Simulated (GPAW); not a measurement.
Consider wurtzite (AlN)1-x(InN)x, x = 0.75.

```xyz
16
Lattice="6.8735 0.0000 0.0000 0.0000 5.9526 0.0000 0.0000 0.0000 5.5228" Properties=species:S:1:pos:R:3 pbc="T T T"
In    6.7627    5.9291    0.0021
N     6.6934    2.0612    0.5860
In    6.7647    2.0107    2.7627
N     6.6908    5.8792    3.3476
In    1.7174    2.9535    0.0174
N     1.7159    5.0190    0.6194
In    1.7148    4.9861    2.7794
N     1.7177    2.9202    3.3806
In    3.5420    5.9293    0.0029
N     3.6155    2.0605    0.5868
In    3.5443    2.0097    2.7639
N     3.6131    5.8777    3.3485
Al    5.1540    3.0310    0.0032
N     5.1532    4.7406    0.8546
Al    5.1521    4.9087    2.7651
N     5.1542    3.1985    3.6157
```

Absorber: atom 2, with 1 Al at 1.91 Å, 2 In at 2.17 Å and 1 In at 2.18 Å (distorted tetrahedral). Method: GPAW, PBE, excited-electron core hole (neutral cell), 16-atom cell with 5.5 Å between holes, 4×4×4 k points, dipole transitions, Gaussian full width 0.9 eV up to 4 eV, rising linearly to 3.5 eV at 25 eV.

Q: Predict the near-edge structure at the N K edge.

Main maxima up to 24 eV above the zero (height): 3.9 eV (1.98), 5.4 eV (2.13), 8.2 eV (1.54) and 23.2 eV (1.05). A K edge sees empty p states on the absorber. The total-energy difference is 405.02 eV. One term is added: -7.82 eV, since the hole is spin-paired here and a spin-polarised one costs that much less in the free atom (computed apart). The photon energy is then 397.20 eV. The functional leaves an error of a few eV in such absolute values.

The N K spectrum (energy from the bottom of the conduction band, which holds the excited electron; intensity scaled to a mean of 1 over the first 20 eV):

```csv
E (eV),isotropic,ε ∥ x,ε ∥ y,ε ∥ z
-2.0,0.00,0.00,0.00,0.00
-1.4,0.00,0.00,0.00,0.00
-0.8,0.00,0.00,0.00,0.00
-0.2,0.00,0.00,0.00,0.00
0.4,0.02,0.03,0.01,0.00
1.0,0.09,0.14,0.09,0.06
1.6,0.27,0.40,0.23,0.19
2.2,0.64,0.85,0.59,0.48
2.8,1.40,1.45,1.29,1.47
3.4,1.88,1.76,1.81,2.06
4.0,1.98,1.77,1.99,2.16
4.6,1.92,1.48,2.03,2.25
5.2,2.10,1.41,2.53,2.35
5.8,2.00,1.28,2.54,2.16
6.4,1.59,1.14,1.79,1.84
7.0,1.39,1.26,1.29,1.61
7.6,1.44,1.50,1.26,1.56
8.2,1.54,1.88,1.21,1.52
8.8,1.45,2.03,1.08,1.24
9.4,1.25,1.75,1.03,0.97
10.0,1.09,1.42,1.09,0.74
10.6,1.00,1.21,1.20,0.58
11.2,0.93,1.05,1.22,0.54
11.8,0.86,0.93,1.07,0.59
12.4,0.78,0.79,0.84,0.71
13.0,0.68,0.61,0.64,0.78
13.6,0.57,0.45,0.49,0.75
14.2,0.48,0.39,0.40,0.66
14.8,0.45,0.40,0.36,0.59
15.4,0.47,0.46,0.37,0.58
16.0,0.51,0.54,0.41,0.60
16.6,0.58,0.63,0.45,0.65
17.2,0.65,0.73,0.51,0.70
17.8,0.71,0.83,0.58,0.73
18.4,0.76,0.90,0.67,0.72
19.0,0.80,0.94,0.77,0.68
19.6,0.83,0.97,0.87,0.65
20.2,0.86,0.98,0.97,0.63
20.8,0.90,0.99,1.06,0.66
21.4,0.95,1.01,1.14,0.72
22.0,1.00,1.02,1.17,0.81
22.6,1.03,1.02,1.16,0.91
23.2,1.05,1.02,1.11,1.00
23.8,1.04,1.01,1.04,1.06
24.4,1.01,0.99,0.96,1.07
25.0,0.97,0.97,0.89,1.05
25.6,0.93,0.95,0.83,1.00
26.2,0.89,0.92,0.79,0.94
26.8,0.85,0.90,0.76,0.89
27.4,0.82,0.88,0.75,0.84
28.0,0.79,0.85,0.73,0.80
28.6,0.77,0.81,0.71,0.78
29.2,0.74,0.78,0.69,0.75
```

The holes are only 5.5 Å apart, so the shape is probably not converged with cell size; no larger cell was run here. The mesh is coarse (0.28 Å⁻¹ between points), so small maxima may be mesh ripples.

Measured cost of the runs behind these results (GPAW, PBE, AlIn3N4, 16 atoms, cutoff 500 eV), all on 4 MPI ranks of Arm Neoverse V1, shared host:

| run | k-mesh | spectrum's k-mesh | empty bands | core hole | wall time |
| --- | --- | --- | --- | --- | --- |
| SCF | 4×4×5 | – | – | – | 2.5 min |
| core-level spectrum | 3×3×3 | 4×4×4 | 117 | XCH | 4 min |

[Banner, clock and machine lines of the logs are left out without a mark of their own.]

[Logs are printed without paths, hosts, clocks, repeated set-up lines and the standing remarks that a program may print on its own settings, such as how far it seeks lower states.]

[Hosts, paths, dates, database ids (printed as entryN), source tags and the programs' standing remarks are cut or masked in the printed files.]

[Lists of maxima count a maximum above −3 eV only where it reaches 4 % of the highest in the window and stands out from its surroundings by 2 % of it (1.5 % where it reaches 55 %); shoulders and weaker maxima are passed over, and of the rest the first, up to two pre-edge ones and the few strongest are named.]
